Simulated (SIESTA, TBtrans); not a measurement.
# Green-function transport: 21 atomic layers of InP(001), P-terminated, between Ag(100) leads (relaxed at zero bias, lead layers held)

Which level of theory is enough for the transmission of 21 atomic layers of InP(001), P-terminated, between Ag(100) leads (relaxed at zero bias, lead layers held)? The current runs along the third cell vector; the first and last atoms are layers of the leads.

Program: SIESTA 5.4.2 and TBtrans 5.4.2. Level of theory: PBE, numerical atomic orbitals (DZP), PseudoDojo norm-conserving files converted to PSML; other levels are named step by step, in the first sound run; inputs show where later runs differ. Results are calculated unless marked as measured.

### Step 1. The starting structure

The cell holds 47 atoms: 26 Ag, 11 P and 10 In. Its edges and angles: a = 4.150 Å, b = 4.150 Å, c = 58.243 Å, α = 90.0°, β = 90.0°, γ = 90.0°. Regions: left electrode layer, 8 atoms (8 Ag); scattering region, 31 atoms (10 Ag, 11 P and 10 In); right electrode layer, 8 atoms (8 Ag). The structure's axis is c.

### Step 2. Relaxation with the leads held

Contact distances set the coupling to the leads, so they are relaxed before any transport step; the lead layers are held so that they stay copies of the electrode cell.

Contents of RELAX.fdf:

```
SystemLabel RELAX
NumberOfAtoms 47
NumberOfSpecies 3
%block ChemicalSpeciesLabel
  1 47 Ag
  2 15 P
  3 49 In
%endblock ChemicalSpeciesLabel
LatticeConstant 1.0 Ang
%block LatticeVectors
  4.150000 0.000000 0.000000
  0.000000 4.150000 0.000000
  0.000000 0.000000 58.242851
%endblock LatticeVectors
AtomicCoordinatesFormat Ang
%block AtomicCoordinatesAndAtomicSpecies
  0.000000 0.000000 1.037500 1
  2.075000 2.075000 1.037500 1
  2.075000 0.000000 3.112500 1
  0.000000 2.075000 3.112500 1
  0.000000 0.000000 5.187500 1
  2.075000 2.075000 5.187500 1
  2.075000 0.000000 7.262500 1
  0.000000 2.075000 7.262500 1
  0.000000 0.000000 9.337500 1
  2.075000 2.075000 9.337500 1
  2.075000 0.000000 11.412500 1
  0.000000 2.075000 11.412500 1
  0.000000 0.000000 12.979145 2
  2.075000 0.000000 14.489623 3
  2.075000 2.075000 16.000101 2
  0.000000 2.075000 17.510579 3
  0.000000 0.000000 19.021057 2
  2.075000 0.000000 20.531535 3
  2.075000 2.075000 22.042013 2
  0.000000 2.075000 23.552491 3
  0.000000 0.000000 25.062969 2
  2.075000 0.000000 26.573447 3
  2.075000 2.075000 28.083925 2
  0.000000 2.075000 29.594403 3
  0.000000 0.000000 31.104882 2
  2.075000 0.000000 32.615360 3
  2.075000 2.075000 34.125838 2
  0.000000 2.075000 35.636316 3
  0.000000 0.000000 37.146794 2
  2.075000 0.000000 38.657272 3
  2.075000 2.075000 40.167750 2
  0.000000 2.075000 41.678228 3
  0.000000 0.000000 43.188706 2
  2.075000 0.000000 44.755351 1
  0.000000 2.075000 44.755351 1
  0.000000 0.000000 46.830351 1
  2.075000 2.075000 46.830351 1
  2.075000 0.000000 48.905351 1
  0.000000 2.075000 48.905351 1
  0.000000 0.000000 50.980351 1
  2.075000 2.075000 50.980351 1
  2.075000 0.000000 53.055351 1
  0.000000 2.075000 53.055351 1
  0.000000 0.000000 55.130351 1
  2.075000 2.075000 55.130351 1
  2.075000 0.000000 57.205351 1
  0.000000 2.075000 57.205351 1
%endblock AtomicCoordinatesAndAtomicSpecies
XC.Functional GGA
XC.Authors PBE
PAO.BasisSize DZP
PAO.EnergyShift 0.01 Ry
PAO.SplitNorm 0.15
Mesh.Cutoff 200 Ry
ElectronicTemperature 1200 K
Spin non-polarized
MaxSCFIterations 100
SCF.MustConverge false
SCF.DM.Tolerance 0.001
SCF.H.Tolerance 0.01 eV
SCF.Mixer.Method Pulay
SCF.Mixer.Weight 0.1
SCF.Mixer.History 8
WriteMullikenPop 1
%block kgrid.MonkhorstPack
  3 0 0 0.0
  0 3 0 0.0
  0 0 1 0.0
%endblock kgrid.MonkhorstPack
MD.TypeOfRun Broyden
MD.Steps 14
MD.MaxForceTol 0.1 eV/Ang
MD.MaxDispl 0.15 Ang
Geometry.Must.Converge false
WriteForces true
WriteMDXmol true
%block Geometry.Constraints
  atom [1 -- 8]
  atom [40 -- 47]
%endblock Geometry.Constraints
```

Run with:

```sh
$ OMP_NUM_THREADS=1 mpirun -n 4 siesta RELAX.fdf > relax.out
```

Log:

```text
[set-up: chosen lines alone; mixer, timer, moment and ruler lines and repeats of a warning are left out throughout]
                           *  WELCOME TO SIESTA  *
reinit: Reading from file RELAX.fdf
reinit: System Label: RELAX
Semicore shell(s) with  8 electrons included in the valence for Ag
Semicore shell(s) with 10 electrons included in the valence for In
%block PAO.Basis                 # Define Basis set
# WARNING: This information might be incomplete!
Ag                    5                    # Species label, number of l-shells
 n=4   0   1                         # n, l, Nzeta
   2.481
   1.000
 n=5   0   2                         # n, l, Nzeta
   6.899      5.057
   1.000      1.000
 n=4   1   1                         # n, l, Nzeta
   2.799
   1.000
 n=5   1   1                         # n, l, Nzeta
   6.899
   1.000
 n=4   2   2                         # n, l, Nzeta
   4.369      2.859
   1.000      1.000
P                     2                    # Species label, number of l-shells
 n=3   0   2                         # n, l, Nzeta
   4.859      3.414
   1.000      1.000
 n=3   1   2 P   1                   # n, l, Nzeta, Polarization, NzetaPol
   6.081      4.321
   1.000      1.000
In                    4                    # Species label, number of l-shells
 n=5   0   2                         # n, l, Nzeta
   6.130      4.466
   1.000      1.000
 n=5   1   2                         # n, l, Nzeta
   8.345      6.217
   1.000      1.000
 n=4   2   1                         # n, l, Nzeta
   3.597
   1.000
 n=5   2   1                         # n, l, Nzeta
   8.345
   1.000
%endblock PAO.Basis
siesta: System type = bulk
initatomlists: Number of atoms, orbitals, and projectors:     47   817   846
redata: Spin configuration                          = none
redata: Mesh Cutoff                                 =   200.0000 Ry
redata: Max. number of SCF Iter                     =      100
Total number of electrons:   679.000000
siesta: k-grid: Number of k-points = 5
  [ 1 -- 8 ]
  [ 40 -- 47 ]
                        Begin Broyden opt. move =      0
Attempting to read DM from file... Failed...
InitMesh: MESH = 36 x 36 x 500 = 648000
InitMesh: Mesh cutoff (required, used) =   200.000   203.684 Ry
[...]
iscf     Eharris(eV)        E_KS(eV)     FreeEng(eV)     dDmax    Ef(eV) dHmax(eV)
   scf:    1  -109098.248075  -122906.711707  -122908.580304  1.360091 -1.478025640.968761
   scf:    2  4178187.270109  1247179.713148  1247179.047567115.598123-20.889467**********
   scf:    3    22416.649168   -98688.654469   -98689.762346116.114255 -1.161699779.194804
   scf:    4  -122470.786974  -126107.964601  -126108.769098  7.876423 -2.839730446.807426
   scf:    5  -129610.149857  -129720.571243  -129721.121988  0.245883 -2.734425 39.279991
   scf:    6  -129354.579489  -129625.147720  -129625.695562  0.137332 -2.765282 98.109562
   scf:    7  -129725.477247  -129753.697421  -129754.338556  0.106109 -2.789934 27.017607
   scf:    8  -129781.097218  -129773.955102  -129774.500979  0.153236 -2.769069  7.100334
   scf:    9  -129782.476646  -129782.285866  -129782.827736  0.187669 -2.635610 20.602457
   scf:   10  -129772.468925  -129780.031652  -129780.585728  0.047606 -2.671942 24.103734
   scf:   11  -129779.146503  -129782.361186  -129782.906043  0.161557 -2.610838 23.825845
   scf:   12  -129787.913673  -129785.401253  -129785.937716  0.022435 -2.684059 18.509822
[... 64 or more further cycles, with the geometry moves between them ...]
   scf:    7  -129790.799687  -129790.772908  -129791.293448  0.000984 -3.049761  3.951095
   scf:    8  -129790.841635  -129790.808654  -129791.329342  0.000906 -3.046982  3.587974
   scf:    9  -129790.928524  -129790.872279  -129791.392271  0.000789 -3.038536  2.828820
   scf:   10  -129790.905702  -129790.889363  -129791.409028  0.000176 -3.035272  2.597573
   scf:   11  -129790.992831  -129790.975898  -129791.494154  0.001698 -3.003966  0.263472
   scf:   12  -129790.977271  -129790.976864  -129791.494995  0.000453 -3.001053  0.098537
   scf:   13  -129790.976936  -129790.977090  -129791.495112  0.000799 -2.998045  0.091670
   scf:   14  -129790.976573  -129790.976871  -129791.494883  0.000068 -2.997138  0.151231
   scf:   15  -129790.977267  -129790.977173  -129791.495205  0.000109 -2.998886  0.042031
   scf:   16  -129790.977027  -129790.977148  -129791.495216  0.000164 -3.000145  0.045869
   scf:   17  -129790.977229  -129790.977201  -129791.495243  0.000047 -2.999400  0.013496
   scf:   18  -129790.977214  -129790.977208  -129791.495247  0.000049 -2.999347  0.009537
SCF Convergence by DM+H criterion
max |DM_out - DM_in|         :     0.0000488116
max |H_out - H_in|      (eV) :     0.0095367801
SCF cycle converged after 18 iterations
[...]
siesta: E_KS(eV) =          -129790.9772
[...]
Max    0.065187    constrained
[...]
outcoor: Relaxed atomic coordinates (Ang):
[...]
siesta: Final energy (eV):
siesta:  Band Struct. =  -18623.771331
siesta:       Kinetic =   49593.495799
siesta:       Hartree =  850999.787183
siesta:         Edftu =       0.000000
siesta:       Eso     =       0.000000
siesta:    Ext. field =       0.000000
siesta:         Exch. =  -21154.059582
siesta:         Corr. =   -1289.261626
siesta:     Bulk bias =       0.000000
siesta:   Exch.-corr. =  -22443.321208
siesta:  Ion-electron =-1752694.727919
siesta:       Ion-ion =  744753.788937
siesta:       Ekinion =       0.000000
siesta: D3 dispersion =       0.000000
siesta:         Total = -129790.977208
siesta:         Fermi =      -2.999347
[...]
WARNING: BASIS_ENTHALPY and BASIS_HARRIS_ENTHALPY files are deprecated. They will be removed in future releases.
[...]
Job completed
Job completed
```

It took 7.8 min on 4 MPI ranks of Arm Neoverse V1, shared host; peak memory 1.2 GiB.

Step by step:

```csv
step,energy less that of the first step (eV)
1,0.0000
2,-0.0305
3,-0.1038
4,-0.1687
```

The atoms that moved most (Å):

```csv
atom,dx,dy,dz,length
Ag35,0.000,0.000,0.139,0.139
Ag11,0.000,0.000,-0.137,0.137
Ag34,0.000,0.000,-0.117,0.117
Ag12,0.000,0.000,0.115,0.115
In14,0.000,0.000,0.047,0.047
In32,0.000,0.000,-0.047,0.047
Ag37,0.000,0.000,0.041,0.041
Ag10,0.000,0.000,-0.040,0.040
```

This step gave:

```yaml
free_energy: -129791.4952 eV
fermi_energy: -2.999 eV
orbitals: 817
largest_force_component_on_a_free_atom: 0.06519 eV/Å
geometry_steps: 5
```

The path lists 4 of the run's 5 geometries; the energy of the last one is missing from the table. From the first geometry to the last the energy changes by -0.176 eV.

### Step 3. One principal layer of the lead

This step: PBE, numerical atomic orbitals (DZP), PseudoDojo norm-conserving files converted to PSML; periodic bulk run (SIESTA 5.4.2).

System of this step: principal layer of the lead. The cell holds 8 atoms: 8 Ag. Cell: a = 4.150 Å, b = 4.150 Å, c = 8.300 Å, α = 90.0°, β = 90.0°, γ = 90.0°. The structure's axis is c.

First the electrode alone: a periodic run of one principal layer, saved for the self-energies. Its Fermi level is the reference for all that follows.

Contents of ELEC.fdf:

```
SystemLabel ELEC
NumberOfAtoms 8
NumberOfSpecies 3
%block ChemicalSpeciesLabel
  1 47 Ag
  2 15 P
  3 49 In
%endblock ChemicalSpeciesLabel
LatticeConstant 1.0 Ang
%block LatticeVectors
  4.150000 0.000000 0.000000
  0.000000 4.150000 0.000000
  0.000000 0.000000 8.300000
%endblock LatticeVectors
AtomicCoordinatesFormat Ang
%block AtomicCoordinatesAndAtomicSpecies
  0.000000 0.000000 1.037500 1
  2.075000 2.075000 1.037500 1
  2.075000 0.000000 3.112500 1
  0.000000 2.075000 3.112500 1
  0.000000 0.000000 5.187500 1
  2.075000 2.075000 5.187500 1
  2.075000 0.000000 7.262500 1
  0.000000 2.075000 7.262500 1
%endblock AtomicCoordinatesAndAtomicSpecies
XC.Functional GGA
XC.Authors PBE
PAO.BasisSize DZP
PAO.EnergyShift 0.01 Ry
PAO.SplitNorm 0.15
Mesh.Cutoff 300 Ry
ElectronicTemperature 300 K
Spin non-polarized
MaxSCFIterations 200
SCF.MustConverge true
SCF.DM.Tolerance 0.0001
SCF.H.Tolerance 0.001 eV
SCF.Mixer.Method Pulay
SCF.Mixer.Weight 0.05
SCF.Mixer.History 10
WriteMullikenPop 1
%block kgrid.MonkhorstPack
  6 0 0 0.0
  0 6 0 0.0
  0 0 12 0.0
%endblock kgrid.MonkhorstPack
Diag.ParallelOverK true
TS.HS.Save true
TS.DE.Save true
```

Run with:

```sh
$ OMP_NUM_THREADS=1 mpirun -n 4 siesta ELEC.fdf > periodic.lead.out
```

Log:

```text
[set-up: chosen lines alone; mixer, timer, moment and ruler lines and repeats of a warning are left out throughout]
                           *  WELCOME TO SIESTA  *
reinit: Reading from file ELEC.fdf
reinit: System Label: ELEC
Semicore shell(s) with  8 electrons included in the valence for Ag
Semicore shell(s) with 10 electrons included in the valence for In
%block PAO.Basis                 # Define Basis set
# WARNING: This information might be incomplete!
Ag                    5                    # Species label, number of l-shells
 n=4   0   1                         # n, l, Nzeta
   2.481
   1.000
 n=5   0   2                         # n, l, Nzeta
   6.899      5.057
   1.000      1.000
 n=4   1   1                         # n, l, Nzeta
   2.799
   1.000
 n=5   1   1                         # n, l, Nzeta
   6.899
   1.000
 n=4   2   2                         # n, l, Nzeta
   4.369      2.859
   1.000      1.000
P                     2                    # Species label, number of l-shells
 n=3   0   2                         # n, l, Nzeta
   4.859      3.414
   1.000      1.000
 n=3   1   2 P   1                   # n, l, Nzeta, Polarization, NzetaPol
   6.081      4.321
   1.000      1.000
In                    4                    # Species label, number of l-shells
 n=5   0   2                         # n, l, Nzeta
   6.130      4.466
   1.000      1.000
 n=5   1   2                         # n, l, Nzeta
   8.345      6.217
   1.000      1.000
 n=4   2   1                         # n, l, Nzeta
   3.597
   1.000
 n=5   2   1                         # n, l, Nzeta
   8.345
   1.000
%endblock PAO.Basis
siesta: System type = bulk
initatomlists: Number of atoms, orbitals, and projectors:      8   152   144
redata: Spin configuration                          = none
redata: Mesh Cutoff                                 =   300.0000 Ry
redata: Max. number of SCF Iter                     =      200
Total number of electrons:   152.000000
siesta: k-grid: Number of k-points = 240
Attempting to read DM from file... Failed...
InitMesh: MESH = 48 x 48 x 90 = 207360
InitMesh: Mesh cutoff (required, used) =   300.000   324.961 Ry
[...]
iscf     Eharris(eV)        E_KS(eV)     FreeEng(eV)     dDmax    Ef(eV) dHmax(eV)
   scf:    1   -33626.765966   -33702.367965   -33702.377704  1.337438 -0.231572 13.179161
   scf:    2   -33720.193649   -33711.501987   -33711.512047  0.179377 -0.526206 11.363731
   scf:    3   -33748.043763   -33737.054961   -33737.061455  0.850529 -1.933627  0.555335
   scf:    4   -33736.408120   -33736.864621   -33736.870431  0.087527 -2.103785  1.002022
   scf:    5   -33737.217442   -33737.090571   -33737.097038  0.108393 -2.141066  0.178286
   scf:    6   -33737.091818   -33737.094392   -33737.100808  0.011917 -2.100508  0.074583
   scf:    7   -33737.095800   -33737.095522   -33737.101974  0.007305 -2.106330  0.007786
mix: Pulay -- inversion failed, > SVD [rank/size] 3 / 6
   scf:    8   -33737.095524   -33737.095523   -33737.101975  0.000057 -2.106058  0.007202
   scf:    9   -33737.095532   -33737.095528   -33737.101979  0.000145 -2.106015  0.005878
   scf:   10   -33737.095534   -33737.095531   -33737.101982  0.000119 -2.105980  0.004802
   scf:   11   -33737.095535   -33737.095533   -33737.101983  0.000097 -2.105953  0.003923
   scf:   12   -33737.095536   -33737.095535   -33737.101985  0.000100 -2.105977  0.003268
   scf:   13   -33737.095541   -33737.095539   -33737.101987  0.000335 -2.105829  0.000022
   scf:   14   -33737.095539   -33737.095539   -33737.101987  0.000000 -2.105829  0.000021
SCF Convergence by DM+H criterion
max |DM_out - DM_in|         :     0.0000002941
max |H_out - H_in|      (eV) :     0.0000211428
SCF cycle converged after 14 iterations
[...]
siesta: E_KS(eV) =           -33737.0955
[...]
Max    0.000479    constrained
[...]
siesta: Final energy (eV):
siesta:  Band Struct. =   -4818.943454
siesta:       Kinetic =   11528.622797
siesta:       Hartree =    7948.866836
siesta:         Edftu =       0.000000
siesta:       Eso     =       0.000000
siesta:    Ext. field =       0.000000
siesta:         Exch. =   -4763.548441
siesta:         Corr. =    -275.729129
siesta:     Bulk bias =       0.000000
siesta:   Exch.-corr. =   -5039.277570
siesta:  Ion-electron =  -28027.602796
siesta:       Ion-ion =  -20147.704805
siesta:       Ekinion =       0.000000
siesta: D3 dispersion =       0.000000
siesta:         Total =  -33737.095539
siesta:         Fermi =      -2.105829
[...]
WARNING: BASIS_ENTHALPY and BASIS_HARRIS_ENTHALPY files are deprecated. They will be removed in future releases.
[...]
Mulliken Atomic Populations:
Atom #   charge [q] valence [e]  Species
     1    -0.000000   19.000000  Ag
     2     0.000000   19.000000  Ag
     3    -0.000000   19.000000  Ag
     4     0.000000   19.000000  Ag
     5    -0.000000   19.000000  Ag
     6     0.000000   19.000000  Ag
     7    -0.000000   19.000000  Ag
     8     0.000000   19.000000  Ag
--------------------
 Total    -0.000000
[...]
Job completed
Job completed
```

The job ended after 26 s (4 MPI ranks; peak memory 0.82 GiB).

Numbers from this step:

* free energy: -33737.1020 eV
* Fermi energy: -2.106 eV
* orbitals: 152
* largest coupling past the next principal layer: 0 eV

SIESTA lists orbital radii in bohr. The longest on the lead's atoms, 6.90 bohr, is 3.65 Å, so two such orbitals overlap up to 7.30 Å; the nearest atoms of layers two apart are 10.58 Å apart. The projectors of the pseudopotentials let the Hamiltonian reach a little farther than the overlap.

The open system couples each principal layer to its neighbours alone. The stored Hamiltonian has no element past the next layer.

(Part 1 of 3 ends here.)

[Logs are printed without paths, hosts, clocks, repeated set-up lines and the standing remarks that a program may print on its own settings, such as how far it seeks lower states.]

[Hosts, paths, dates, database ids (printed as entryN), source tags and the programs' standing remarks are cut or masked in the printed files.]

[The hand estimate by Mott's formula is printed only where it lies within 25 % of the full integral.]
